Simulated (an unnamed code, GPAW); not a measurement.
## STM contrast on 1T-TiSSe monolayer

Aim: Tersoff-Hamann images of 1T-TiSSe monolayer at several biases.

Method: unnamed-code plane waves; layer without images along its normal, relaxation of atoms and in-plane cell; PAW set soft_1, in the first sound run; inputs show where later runs differ, in GPAW 26.7.0 and the unnamed code.

### 1. The starting structure

The cell holds 3 atoms: 1 Se, 1 Ti and 1 S. Cell: a = 3.475 Å, b = 3.475 Å, c = 19.255 Å, α = 90.0°, β = 90.0°, γ = 120.0°. Vacuum lies along c.

### 2. Relaxation

Forces are removed first; all later runs use this geometry.

Contents of input.yaml:

```yaml
crystal:
  lattice:
    - [3.475, 0.0, 0.0]
    - [-1.7375, 3.0094382782, 0.0]
    - [0.0, 0.0, 19.2548114519]
  atoms:
    - { symbol: Se, position: [0.6666666667, 0.3333333333, 0.4154805681] }
    - { symbol: Ti, position: [0.0, 0.0, 0.5061870938] }
    - { symbol: S, position: [0.3333333333, 0.6666666667, 0.5845194319] }
  periodic: [true, true, false]
kpoints:
  mp_grid: { grid: [9, 9, 1] }
hamiltonian:
  xc: pbe
  pseudopotentials: { kind: paw, paw: { folder: soft_1 } }
scf:
  occupations: { method: fermi_dirac, width: 0.05 }
relax:
  f_tol: 0.01
  max_steps: 90
  cell: {}
```

Run with:

```console
$ dft run input.yaml --threads 4 --pin off --max-ram 8192MiB --backend cpu --events-out ev --progress --plain --runs-dir out
```

Numbers of over 12 decimals in the logs are rounded to 6 here.

Log:

```text
Warning: crystal.periodic: the lattice vector that does not repeat stood 0.000° off the slab's normal, 19.255 Å along it as the deck builds it. The run solves the slab on a vector along the normal, 30.310 Å long, with every atom where it was (on the deck's vector they left 16.00 Å outside them, and the widest stretch free of ions among them is 1.75 Å). A fractional position that the run reports is one of the run's ce [...]
crystal.periodic: the lattice vector that does not repeat stood 0.000° off the slab's normal, 19.255 Å along it as the deck builds it. The run solves the slab on a vector along the normal, 30.310 Å long, with every atom where it was (on the deck's vector they left 16.00 Å outside them, and the widest stretch free of ions among them is 1.75 Å). A fractional position that the run reports is one of the run's cell, which [...]
Engine: dft, x86_64-unknown-linux-gnu
Pseudopotentials: kind: paw
Pseudopotential: Se, paw, valence charge 16, recommended cutoff 420 eV (normal), soft_1/Se.paw
Pseudopotential: Ti, paw, valence charge 12, recommended cutoff 420 eV (normal), soft_1/Ti.paw
Pseudopotential: S, paw, valence charge 6, recommended cutoff 420 eV (normal), soft_1/S.paw
Functional definition: PBE
  parameter kappa = 0.804
  parameter beta = 0.066725
  exchange = pbe_x(kappa = kappa, mu = beta*pi^2/3)
  correlation = pbe_c(beta = beta)
Crystal: 3 atoms, lattice volume = 316.972 Å³
Basis set: ecut = 420 eV, 6179 PW (Γ), exchange–correlation on 48×48×432 points (8 copies of the dense FFT grid, shifted against one another)
Bands: 21, of which v1, the nominal top of the filled ones, is band 17 counted from 1 (16 counted from 0)
Symmetry: 6 space group operations
Space group: P3m1 (ITA 156), of the structure as read, at distance tolerance 6.8e-5 Å
k-points: 12 of 81 (time reversal used)
Non-local potential: Se, projectors of the file, l = 0: 2, l = 1: 2, l = 2: 3, l = 3: 1
Non-local potential: Ti, projectors of the file, l = 0: 3, l = 1: 2, l = 2: 3, l = 3: 1
Non-local potential: S, projectors of the file, l = 0: 2, l = 1: 2, l = 2: 1
PAW form: soft (Blöchl's): semilocal exchange-correlation on the pseudo side does not see the compensation charge
PAW one-centre angular grid: Se, 590 points (default); XC on 64 Gauss nodes
PAW one-centre angular grid: Ti, 590 points (default); XC on 64 Gauss nodes
PAW one-centre angular grid: S, 110 points (default); XC on 64 Gauss nodes
Initial density: superposition of atomic densities (neutral atoms: chi_scale 0, normalization atom)
Initial wavefunctions: pseudopotential atomic-orbital guess
Functional: x = pbe(κ = 0.804, μ = 0.219515), c = pbe(β = 0.066725)
SCF iter   1: F=—  HF=-8874.958346 eV  |F-HF|=—  |Δ(HF+E_count)|=         —  Δρ=2.83e-2  dr2=3.48e0  ethr=3.10e-3  ⟨swp⟩=14.8  Hψ=1946  notcnv=0
preconditioner: auto → LDOS  [insulator: Δε(μ)=0.380 eV  Ē_g=7.238 eV  σ=0.050 eV  W_gap=0.68  n_scr=18 (ndim 8)  ℏωp=8.3 eV  f_vac=0.760  D(μ)=0.75/eV (n_scr^D=6)  ε∞_Penn≈2.3  β→1.0]
SCF iter   2: F=—  HF=-8875.386465 eV  |F-HF|=—  |Δ(HF+E_count)|=   4.28e-1  Δρ=4.34e-2  dr2=8.92e0  ethr=3.10e-3  ⟨swp⟩=4.6  Hψ=760  notcnv=0  recentre
SCF iter   3: F=—  HF=-8874.357050 eV  |F-HF|=—  |Δ(HF+E_count)|=    1.03e0  Δρ=1.23e-2  dr2=7.93e-1  ethr=3.10e-3  ⟨swp⟩=4.2  Hψ=672  notcnv=0
SCF iter   4: F=—  HF=-8874.275294 eV  |F-HF|=—  |Δ(HF+E_count)|=   8.18e-2  Δρ=2.80e-3  dr2=1.06e-1  ethr=2.33e-3  ⟨swp⟩=2.7  Hψ=452  notcnv=0
SCF iter   5: F=—  HF=-8874.259350 eV  |F-HF|=—  |Δ(HF+E_count)|=   1.59e-2  Δρ=8.62e-4  dr2=3.02e-3  ethr=3.12e-4  ⟨swp⟩=3.1  Hψ=438  notcnv=0
SCF iter   6: F=—  HF=-8874.259016 eV  |F-HF|=—  |Δ(HF+E_count)|=   3.33e-4  Δρ=3.22e-4  dr2=8.62e-4  ethr=8.87e-6  ⟨swp⟩=3.6  Hψ=561  notcnv=0
SCF iter   7: F=—  HF=-8874.259008 eV  |F-HF|=—  |Δ(HF+E_count)|=   7.87e-6  Δρ=6.95e-5  dr2=9.31e-6  ethr=2.53e-6  ⟨swp⟩=2.8  Hψ=342  notcnv=0
SCF iter   8: F=—  HF=-8874.259103 eV  |F-HF|=—  |Δ(HF+E_count)|=   9.49e-5  Δρ=1.95e-5  dr2=1.50e-6  ethr=2.74e-8  ⟨swp⟩=3.8  Hψ=620  notcnv=0
SCF iter   9: F=-8874.259106 eV  HF=-8874.259106 eV  |F-HF|=4.89e-7  |Δ(HF+E_count)|=   2.24e-6  Δρ=5.52e-6  dr2=8.35e-8  ethr=2.94e-10  ⟨swp⟩=5.6  Hψ=1382  notcnv=0
SCF 1 converged in 9 iterations: F = -8874.259106 eV  dr2 = 8.35e-8
  greatest PAW one-centre occupation: 1.000 electrons in one spin orbital (limit 2), on the Se atom at site 0 (counted from 0), in its partial waves of l = 2
relax step   1: F+E_penalty+E_count = -8874.25910605 eV  Δ(F+E_penalty+E_count) = +0.000e0 eV  max|allowed force component| = 1.601e0 eV/Å  Δτ_max = 0.0000 Å  P = -2.955 N/m  Ω = 316.972 Å³  fix = [c, alpha, beta]  reactions: c -0.000 N/m  (9 SCF iters, dr2 threshold 1.00e-7 eV, accepted)
Crystal: 3 atoms, lattice volume = 317.231 Å³
Initial density: handed on by an earlier stage of this run
Initial wavefunctions: those handed on with the density
iter 1 solved again at ethr=8.62e-4 eV; its pass at ethr=3.10e-3 eV (dr2=2.93e-1 eV) is discarded
SCF iter   1: F=—  HF=-8874.483483 eV  |F-HF|=—  |Δ(HF+E_count)|=         —  Δρ=6.10e-3  dr2=2.97e-1  ethr=8.62e-4  ⟨swp⟩=1.6  Hψ=1947  notcnv=0
preconditioner: auto → LDOS  [insulator: Δε(μ)=0.473 eV  Ē_g=6.772 eV  σ=0.050 eV  W_gap=0.72  n_scr=18 (ndim 8)  ℏωp=8.3 eV  f_vac=0.782  D(μ)=0.75/eV (n_scr^D=6)  ε∞_Penn≈2.5  β→1.0]
SCF iter   2: F=—  HF=-8874.538045 eV  |F-HF|=—  |Δ(HF+E_count)|=   5.46e-2  Δρ=9.50e-3  dr2=7.90e-1  ethr=8.62e-4  ⟨swp⟩=4.3  Hψ=513  notcnv=0  defer=1  recentre
SCF iter   3: F=—  HF=-8874.448139 eV  |F-HF|=—  |Δ(HF+E_count)|=   8.99e-2  Δρ=2.12e-3  dr2=3.95e-2  ethr=8.62e-4  ⟨swp⟩=3.3  Hψ=488  notcnv=0
SCF iter   4: F=—  HF=-8874.443956 eV  |F-HF|=—  |Δ(HF+E_count)|=   4.18e-3  Δρ=4.06e-4  dr2=8.31e-4  ethr=1.16e-4  ⟨swp⟩=2.8  Hψ=431  notcnv=0
SCF iter   5: F=—  HF=-8874.443992 eV  |F-HF|=—  |Δ(HF+E_count)|=   3.61e-5  Δρ=1.41e-4  dr2=8.87e-5  ethr=2.45e-6  ⟨swp⟩=3.4  Hψ=488  notcnv=0
SCF iter   6: F=—  HF=-8874.444055 eV  |F-HF|=—  |Δ(HF+E_count)|=   6.25e-5  Δρ=6.10e-5  dr2=8.37e-6  ethr=2.61e-7  ⟨swp⟩=3.8  Hψ=541  notcnv=0
SCF iter   7: F=—  HF=-8874.444058 eV  |F-HF|=—  |Δ(HF+E_count)|=   3.10e-6  Δρ=1.85e-5  dr2=1.47e-6  ethr=2.46e-8  ⟨swp⟩=2.7  Hψ=441  notcnv=0
SCF iter   8: F=-8874.444058 eV  HF=-8874.444058 eV  |F-HF|=1.04e-7  |Δ(HF+E_count)|=   2.60e-7  Δρ=5.18e-6  dr2=1.02e-7  ethr=8.82e-10  ⟨swp⟩=7.1  Hψ=1097  notcnv=0
SCF 2 converged in 8 iterations: F = -8874.444058 eV  dr2 = 1.02e-7
relax step   2: F+E_penalty+E_count = -8874.44405838 eV  Δ(F+E_penalty+E_count) = -1.850e-1 eV  max|allowed force component| = 8.318e-1 eV/Å  Δτ_max = 0.1949 Å  P = +1.000 N/m  Ω = 317.231 Å³  energy of the carried Pulay correction = -6.368e-6 eV  fix = [c, alpha, beta]  reactions: c +0.000 N/m  (8 SCF iters, dr2 threshold 3.00e-7 eV, accepted)
Crystal: 3 atoms, lattice volume = 316.815 Å³
iter 1 solved again at ethr=7.03e-5 eV; its pass at ethr=3.10e-3 eV (dr2=2.39e-2 eV) is discarded
SCF iter   1: F=—  HF=-8874.480803 eV  |F-HF|=—  |Δ(HF+E_count)|=         —  Δρ=1.92e-3  dr2=2.25e-2  ethr=7.03e-5  ⟨swp⟩=2.1  Hψ=1831  notcnv=0
preconditioner: auto → LDOS  [insulator: Δε(μ)=0.365 eV  Ē_g=6.836 eV  σ=0.050 eV  W_gap=0.70  n_scr=18 (ndim 8)  ℏωp=8.3 eV  f_vac=0.776  D(μ)=0.73/eV (n_scr^D=6)  ε∞_Penn≈2.5  β→1.0]
SCF iter   2: F=—  HF=-8874.491925 eV  |F-HF|=—  |Δ(HF+E_count)|=   1.11e-2  Δρ=3.67e-3  dr2=1.45e-1  ethr=6.61e-5  ⟨swp⟩=3.3  Hψ=505  notcnv=0  recentre
SCF iter   3: F=—  HF=-8874.478901 eV  |F-HF|=—  |Δ(HF+E_count)|=   1.30e-2  Δρ=1.01e-3  dr2=8.63e-3  ethr=6.61e-5  ⟨swp⟩=3.2  Hψ=454  notcnv=0
SCF iter   4: F=—  HF=-8874.478101 eV  |F-HF|=—  |Δ(HF+E_count)|=   8.00e-4  Δρ=1.87e-4  dr2=1.04e-4  ethr=2.54e-5  ⟨swp⟩=2.4  Hψ=360  notcnv=0
SCF iter   5: F=—  HF=-8874.478180 eV  |F-HF|=—  |Δ(HF+E_count)|=   7.94e-5  Δρ=5.47e-5  dr2=9.32e-6  ethr=3.06e-7  ⟨swp⟩=3.1  Hψ=496  notcnv=0
SCF iter   6: F=—  HF=-8874.478182 eV  |F-HF|=—  |Δ(HF+E_count)|=   1.75e-6  Δρ=2.05e-5  dr2=1.67e-6  ethr=2.74e-8  ⟨swp⟩=3.9  Hψ=610  notcnv=0
SCF iter   7: F=-8874.478182 eV  HF=-8874.478182 eV  |F-HF|=1.10e-7  |Δ(HF+E_count)|=   2.91e-7  Δρ=4.04e-6  dr2=6.95e-8  ethr=8.82e-10  ⟨swp⟩=7.1  Hψ=1101  notcnv=0
SCF 3 converged in 7 iterations: F = -8874.478182 eV  dr2 = 6.95e-8
relax step   3: F+E_penalty+E_count = -8874.47818204 eV  Δ(F+E_penalty+E_count) = -3.412e-2 eV  max|allowed force component| = 1.717e-1 eV/Å  Δτ_max = 0.0624 Å  P = -0.224 N/m  Ω = 316.815 Å³  energy of the carried Pulay correction = +3.857e-6 eV  fix = [c, alpha, beta]  reactions: c -0.000 N/m  (7 SCF iters, dr2 threshold 3.00e-7 eV, accepted)
[...]
relax step   4: F+E_penalty+E_count = -8874.47976254 eV  Δ(F+E_penalty+E_count) = -1.581e-3 eV  max|allowed force component| = 6.117e-2 eV/Å  Δτ_max = 0.0080 Å  P = -0.035 N/m  Ω = 316.561 Å³  energy of the carried Pulay correction = +1.011e-5 eV  fix = [c, alpha, beta]  reactions: c -0.000 N/m  (6 SCF iters, dr2 threshold 3.00e-7 eV, accepted)
[...]
relax step   5: F+E_penalty+E_count = -8874.47993703 eV  Δ(F+E_penalty+E_count) = -1.745e-4 eV  max|allowed force component| = 4.218e-3 eV/Å  Δτ_max = 0.0035 Å  P = +0.010 N/m  Ω = 316.617 Å³  energy of the carried Pulay correction = +8.734e-6 eV  fix = [c, alpha, beta]  reactions: c +0.000 N/m  (5 SCF iters, dr2 threshold 2.34e-7 eV, accepted)
Initial wavefunctions: pseudopotential atomic-orbital guess (no wavefunctions were taken with the density)
iter 1 solved again at ethr=1.67e-7 eV; its pass at ethr=3.10e-3 eV (dr2=5.68e-5 eV) is discarded
SCF iter   1: F=—  HF=-8874.479854 eV  |F-HF|=—  |Δ(HF+E_count)|=         —  Δρ=4.56e-6  dr2=7.09e-8  ethr=1.67e-7  ⟨swp⟩=6.1  Hψ=3026  notcnv=0
preconditioner: auto → LDOS  [insulator: Δε(μ)=0.359 eV  Ē_g=6.826 eV  σ=0.050 eV  W_gap=0.70  n_scr=18 (ndim 8)  ℏωp=8.3 eV  f_vac=0.777  D(μ)=0.73/eV (n_scr^D=6)  ε∞_Penn≈2.5  β→1.0]
SCF iter   2: F=—  HF=-8874.479925 eV  |F-HF|=—  |Δ(HF+E_count)|=   7.11e-5  Δρ=3.43e-6  dr2=2.00e-7  ethr=2.08e-10  ⟨swp⟩=4.6  Hψ=710  notcnv=0
SCF iter   3: F=—  HF=-8874.479925 eV  |F-HF|=—  |Δ(HF+E_count)|=   1.55e-9  Δρ=2.97e-6  dr2=1.72e-7  ethr=2.08e-10  ⟨swp⟩=2.7  Hψ=381  notcnv=0
SCF iter   4: F=—  HF=-8874.479925 eV  |F-HF|=—  |Δ(HF+E_count)|=   3.61e-9  Δρ=8.16e-7  dr2=1.34e-8  ethr=2.08e-10  ⟨swp⟩=2.4  Hψ=309  notcnv=0
SCF iter   5: F=—  HF=-8874.479925 eV  |F-HF|=—  |Δ(HF+E_count)|=   3.04e-9  Δρ=3.71e-7  dr2=1.60e-9  ethr=3.95e-11  ⟨swp⟩=2.4  Hψ=355  notcnv=0
SCF iter   6: F=—  HF=-8874.479925 eV  |F-HF|=—  |Δ(HF+E_count)|=  6.98e-10  Δρ=7.13e-8  dr2=4.79e-11  ethr=4.69e-12  ⟨swp⟩=2.3  Hψ=358  notcnv=0
SCF iter   7: F=-8874.479925 eV  HF=-8874.479925 eV  |F-HF|=1.31e-10  |Δ(HF+E_count)|=  3.07e-10  Δρ=1.98e-8  dr2=1.93e-12  ethr=1.00e-12  ⟨swp⟩=10.8  Hψ=1575  notcnv=0
SCF 6 converged in 7 iterations: F = -8874.479925 eV  dr2 = 1.93e-12
relax step   6: F+E_penalty+E_count = -8874.47992480 eV  Δ(F+E_penalty+E_count) = +1.223e-5 eV  max|allowed force component| = 4.253e-3 eV/Å  Δτ_max = 0.0000 Å  P = +0.013 N/m  Ω = 316.617 Å³  fix = [c, alpha, beta]  reactions: c +0.000 N/m  stress off target by 1.33e-2 N/m on what of the cell is left free  SCF on the basis re-selected at this cell (its energy is not comparable with the rows above)  (7 SCF iters)
basis re-selected at this cell: Δ(F+E_penalty+E_count) = +1.223e-5 eV, ΔP = +0.003 N/m vs the last step (what re-selecting the basis moved, of the pressure what is left beyond the Pulay correction that the steps carried, after the strain that the cell walked since its last selection, with what the two solves' SCF thresholds leave and, on support functions, any second-order correction that the steps lacked; it is no m [...]
SCF converged after 7 iterations
Free energy (F): -8874.479925 eV
Harris-Foulkes:  -8874.479925 eV  (|F-HF|=1.31e-10)
Internal energy: -8874.474082 eV  (E = F + TS)
E sigma→0 (E₀):  -8874.477003 eV
Entropy (-TS):   -0.005843 eV (-1.948 meV/atom)
Fermi energy:    -5.455534 eV
--- Per-component energies (eV) ---
  E_band       = -1059.754360
  E_kinetic    = 494.888059
  E_local      = -65455.734178  (includes V_loc(G=0)·N_el)
  E_nonlocal   = -260.680440
  E_hartree    = 32424.917074
  E_xc         = -290.344889
  E_vxc        = -318.707810  (∫ρ·V_xc dr)
  E_paw        = -3779.447157  (= ΣΔE_a)
  E_vpaw       = -369.353584  (= ΣTr[D̂ρ^β])
  E_aug_tail   = -0.000446  (compensation charges beyond the density's cutoff)
  E_ewald      = 27991.927894
  E_smearing   = -0.005843  (= −TS)
  E_closure    = 0.000000  (closes the sum)
  Σ components = -8874.479925   (vs F -8874.479925, Δ=0.00e0)
--- Forces (eV/Å), atoms counted from 1 ---
  atom   1  Se     0.00000000     0.00000000     0.00276102
  atom   2  Ti     0.00000000    -0.00000000    -0.00425316
  atom   3  S      0.00000000    -0.00000000     0.00149216
  max |Σ_I F_I| component: 1.51e-8 eV/Å
--- 2D stress c σ (N/m, compression-positive) ---
        0.013328       0.000000       0.000000
        0.000000       0.013328      -0.000000
        0.000000      -0.000000       0.000000
  P = ½ c Tr σ = 0.0133 N/m
--- Relaxed structure (5 steps of the walk, 5 accepted, 1 SCFs on fresh bases) ---
  F+E_penalty+E_count = -8874.47992480 eV   max|allowed force component| = 4.253e-3 eV/Å   (the final SCF, on the basis selected at the relaxed cell)
  cell:  # Å, volume = 316.6167 Å³
    - [3.473052, 0, 0]
    - [-1.736526, 3.007751, 0]
    - [0, 0, 30.309623]
  atoms:
    - { symbol: Se, position: [0.666667, 0.333333, 0.268412] }
    - { symbol: Ti, position: [6.196560471570483e-19, 0, 0.322120] }
    - { symbol: S, position: [0.333333, 0.666667, 0.366305] }
```

Elapsed: 7.9 s, on 4 threads of AMD EPYC 9R14 (Zen 4), shared host; peak memory 0.73 GiB.

The steps of the relaxation:

```csv
step,energy less that of the first step (eV),largest force component (eV/Å),volume (Å³)
1,0.0000,1.6008,316.97
2,-0.1850,0.8318,317.23
3,-0.2191,0.1717,316.81
4,-0.2207,0.0612,316.56
5,-0.2208,0.0042,316.62
6*,-0.2208,0.0043,316.62
```

Relaxation steps marked * repeat the geometry before them on a plane-wave basis chosen anew for their cell, so energy and pressure can jump there.

The run keeps the 6 symmetry operations that it works with, so distortions that break them were not tested.

```csv
cell as run,before,after,change
a (Å),3.475,3.473,-0.1 %
b (Å),3.475,3.473,-0.1 %
```

The atoms that moved most (Å, along periodic axes as changes of fractional coordinates times the final cell, across vacuum about the mean position):

```csv
atom,dx,dy,dz,length
S3,0.000,0.000,-0.152,0.152
Se1,0.000,0.000,0.135,0.135
Ti2,0.000,0.000,0.017,0.017
```

Final coordinates:

```xyz
3
Lattice="3.4731 0.0000 0.0000 -1.7365 3.0078 0.0000 0.0000 0.0000 30.3096" Properties=species:S:1:pos:R:3
Se    1.7365    1.0026    8.1355
Ti    0.0000    0.0000    9.7633
S     0.0000    2.0052   11.1026
```

Numbers from this step:

```
free energy         : -8874.4799 eV
smearing term TS    : 0.005843 eV
symmetry operations : 6
```

The relaxation lowered the energy of the cell by 0.221 eV.

(Continued in part 2 of 2.)

[Logs are printed without paths, hosts, clocks, repeated set-up lines and the standing remarks that a program may print on its own settings, such as how far it seeks lower states.]

[Hosts, paths, dates, database ids (printed as entryN), source tags and the programs' standing remarks are cut or masked in the printed files.]
